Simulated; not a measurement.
# Si2Pb (built on the sites of a database entry of CaGe2): phonon inputs changed, part 2 of 2

Wanted: the effect of changed and faulty phonon settings on Si2Pb (built on the sites of a database entry of CaGe2).

DFT PBEsol, scalar-relativistic, plane waves, PAW.

So far, highest frequency on the path or at a solved wavevector (cm⁻¹): step 3 (phonons on a q mesh) 451.

The structure was built from a prototype and need not be the compound's stable phase.

## Step 4: Test: field response on

The change under test: field response on. The response to a static field needs a gap. Against the base run the input also has no q mesh and a cap on SCF iterations.

The input, input.yaml:

```yaml
crystal:
  lattice:
    - [1.8667691445, 1.0777776761, 5.6061059359]
    - [-1.8667691445, 1.0777776761, 5.6061059359]
    - [0.0, -2.1555613282, 5.606104787]
  atoms:
    - { symbol: Pb, position: [0.0, 0.0, 0.0] }
    - { symbol: Si, position: [0.8047604665, 0.8047604665, 0.8047604665] }
    - { symbol: Si, position: [0.1952395335, 0.1952395335, 0.1952395335] }
kpoints:
  mp_grid: { grid: [15, 15, 15] }
hamiltonian:
  xc: pbesol
scf:
  occupations: { method: methfessel_paxton, width: 0.2 }
  max_iter: 60
output:
  eigenvalues: true
phonons:
  method: dfpt
  dielectric: true
  rigid_motions: translations
```

Command:

```
> dft run input.yaml --threads 8 --pin off --max-ram 14336MiB --backend cpu --events-out ev --progress --plain --runs-dir out
```

Numbers of over 12 decimals in the logs are rounded to 6 here.

The program printed:

```text
Engine: dft, aarch64-unknown-linux-gnu
Pseudopotentials: kind: paw
Pseudopotential: Pb, paw, valence charge 14, recommended cutoff 420 eV (normal), Pb.paw
Pseudopotential: Si, paw, valence charge 4, recommended cutoff 420 eV (normal), Si.paw
Functional definition: PBEsol
  exchange = pbesol_x
  correlation = pbesol_c
Crystal: 3 atoms, lattice volume = 67.676 Å³
Basis set: ecut = 420 eV, 1309 PW (Γ), exchange–correlation on 90×90×90 points (8 copies of the dense FFT grid, shifted against one another)
Bands: 15, of which v1, the nominal top of the filled ones, is band 11 counted from 1 (10 counted from 0)
Symmetry: 12 space group operations
k-points: 904 of 3375 (irreducible under 2 space group operations, time reversal used)
Non-local potential: Pb, projectors of the file, l = 0: 2, l = 1: 2, l = 2: 2, l = 3: 2
Non-local potential: Si, projectors of the file, l = 0: 2, l = 1: 2, l = 2: 2
PAW form: soft (Blöchl's): semilocal exchange-correlation on the pseudo side does not see the compensation charge
PAW frozen core: Pb, regenerated for the run's functional, and the local potential with it (the file was generated under x = pbe(κ = 0.804, μ = 0.219515), c = pbe(β = 0.066725))
PAW frozen core: Si, regenerated for the run's functional, and the local potential with it (the file was generated under x = pbe(κ = 0.804, μ = 0.219515), c = pbe(β = 0.066725))
PAW one-centre angular grid: Pb, 590 points (default); XC on 64 Gauss nodes
PAW one-centre angular grid: Si, 110 points (default); XC on 64 Gauss nodes
Initial density: superposition of atomic densities (neutral atoms: chi_scale 0, normalization atom), corrected by the library's trained network
Initial wavefunctions: pseudopotential atomic-orbital guess
Functional: x = pbesol(κ = 0.804, μ = 0.123457), c = pbesol(β = 0.046)
SCF iter   1: F=—  HF=-12997.256491 eV  |F-HF|=—  |Δ(HF+E_count)|=         —  Δρ=2.61e-3  dr2=8.07e-3  ethr=1.77e-3  ⟨swp⟩=6.0  Hψ=78947  notcnv=0
preconditioner: auto → Kerker (q_TF=auto, 2.262 Å⁻¹)  [metal: Δε(μ)=0.011 eV  Ē_g=13.154 eV  σ=0.200 eV  W_gap=0.05  n_scr=16 (ndim 8)  ℏωp=21.2 eV  f_vac=0.000  D(μ)=0.92/eV (n_scr^D=2)]
SCF iter   2: F=—  HF=-12997.254450 eV  |F-HF|=—  |Δ(HF+E_count)|=   2.04e-3  S|Δr|=    0.00e0  Δρ=1.64e-3  dr2=3.12e-3  ethr=3.67e-5  ⟨swp⟩=1.0  Hψ=20813  notcnv=0
SCF iter   3: F=—  HF=-12997.253774 eV  |F-HF|=—  |Δ(HF+E_count)|=   6.76e-4  S|Δr|=    0.00e0  Δρ=4.09e-4  dr2=8.74e-5  ethr=1.42e-5  ⟨swp⟩=3.0  Hψ=23806  notcnv=0
SCF iter   4: F=—  HF=-12997.253749 eV  |F-HF|=—  |Δ(HF+E_count)|=   2.43e-5  S|Δr|=    0.00e0  Δρ=1.98e-4  dr2=2.63e-5  ethr=3.97e-7  ⟨swp⟩=2.0  Hψ=22047  notcnv=0
SCF iter   5: F=—  HF=-12997.253742 eV  |F-HF|=—  |Δ(HF+E_count)|=   7.15e-6  S|Δr|=    0.00e0  Δρ=3.00e-5  dr2=1.24e-6  ethr=1.19e-7  ⟨swp⟩=2.0  Hψ=22987  notcnv=0
SCF iter   6: F=—  HF=-12997.253749 eV  |F-HF|=—  |Δ(HF+E_count)|=   6.82e-6  S|Δr|=    0.00e0  Δρ=7.31e-6  dr2=1.01e-7  ethr=5.64e-9  ⟨swp⟩=2.4  Hψ=20741  notcnv=0
SCF iter   7: F=—  HF=-12997.253749 eV  |F-HF|=—  |Δ(HF+E_count)|=   1.71e-8  S|Δr|=    0.00e0  Δρ=3.52e-6  dr2=8.78e-9  ethr=4.59e-10  ⟨swp⟩=2.8  Hψ=22643  notcnv=0
SCF iter   8: F=—  HF=-12997.253749 eV  |F-HF|=—  |Δ(HF+E_count)|=   1.41e-9  S|Δr|=    0.00e0  Δρ=4.06e-7  dr2=1.63e-10  ethr=3.99e-11  ⟨swp⟩=2.0  Hψ=23039  notcnv=0
SCF iter   9: F=-12997.253749 eV  HF=-12997.253749 eV  |F-HF|=1.09e-11  |Δ(HF+E_count)|=  3.64e-11  S|Δr|=    0.00e0  Δρ=9.67e-8  dr2=8.03e-12  ethr=1.00e-12  ⟨swp⟩=7.3  Hψ=75838  notcnv=0
SCF 1 converged in 9 iterations: F = -12997.253749 eV  dr2 = 8.03e-12
[...]
Step failed. What follows is not a result of the run: it is the report of the last solve that finished, which converged after 9 SCF iterations.
Free energy (F): -12997.253749 eV
Harris-Foulkes:  -12997.253749 eV  (|F-HF|=1.09e-11)
Internal energy: -12997.253359 eV  (E = F + TS)
E sigma→0 (E₀):  -12997.253651 eV
Entropy (-TS):   -0.000391 eV (-0.130 meV/atom)
Fermi energy:    8.865923 eV
--- Per-component energies (eV) ---
  E_band       = -37.932003
  E_kinetic    = 368.469027
  E_local      = -1277.466772  (includes V_loc(G=0)·N_el)
  E_nonlocal   = 403.992098
  E_hartree    = 516.342898
  E_xc         = -328.601467
  E_vxc        = -226.598893  (∫ρ·V_xc dr)
  E_paw        = -11252.588852  (= ΣΔE_a)
  E_vpaw       = -339.013263  (= ΣTr[D̂ρ^β])
  E_aug_tail   = 0.000058  (compensation charges beyond the density's cutoff)
  E_ewald      = -1427.525586
  E_core_change = 0.125238  (= ΣΔE_core)
  E_smearing   = -0.000391  (= −TS)
  E_closure    = -0.000000  (closes the sum)
  Σ components = -12997.253749   (vs F -12997.253749, Δ=0.00e0)
--- Band table (eV; the first three rows and the last of 904) ---
  k-point 0: bands = [... 7 lower, 2.8818, 8.3976, 8.3976, 10.8489, 11.9869, 11.9869, 12.1798, 12.7717]
  k-point 1: bands = [... 7 lower, 2.9655, 7.8091, 8.2689, 11.2332, 11.3052, 12.0071, 12.1945, 12.6131]
  k-point 2: bands = [... 7 lower, 3.2079, 6.6866, 7.9635, 10.1216, 11.1563, 12.0914, 12.7307, 12.8890]
  k-point 903: bands = [... 7 lower, 7.0144, 7.9417, 8.0798, 8.1034, 11.5532, 11.9700, 12.1472, 13.4360]
End of that report.
Error: Γ-DFPT ε∞ and Z* are undefined for a ground state with partly filled bands, as here, since free carriers in a crystal screen a static homogeneous field. In a gapped crystal the cause is smearing tails, as with the default Fermi–Dirac width of 0.1 eV at gaps under some 2 eV. If the crystal has a gap, set `scf.occupations.method: fixed`, or, in a phonon run without `phonons.dynamical_quadrupoles`, leave `phonons [...]
```

It took 13 s on 8 threads of Arm Neoverse N1, shared host; peak memory 1.1 GiB.

The run ended with an error after its SCF cycle had converged; no result of it is taken.

The fault put into the input: a field response asked of a metal.

## Step 5: Summary of results

```yaml
highest_optical_mode_at_the_zone_centre_no_lo_to_term_base: 451 cm⁻¹
lowest_optical_zone_centre_mode_base: 48.6 cm⁻¹
```

**Reading.** With field response on the run ended with an error: a field response asked of a metal. With no gap, or one that is small against the smearing, the frequencies hang on the k mesh and the smearing, most of all near Kohn anomalies. Spin-orbit coupling is left out, which can matter for the heavy elements here. A phonon run warned that its eigensolver left some bands unconverged in a pass. The starting cell was built on a prototype and not taken from a measurement, so the phase need not exist. These are harmonic frequencies at zero temperature: anharmonic shifts, linewidths and thermal expansion are left out.

[Logs are printed without paths, hosts, clocks, repeated set-up lines and the standing remarks that a program may print on its own settings, such as how far it seeks lower states.]

[Hosts, paths, dates, database ids (printed as entryN), source tags and the programs' standing remarks are cut or masked in the printed files.]
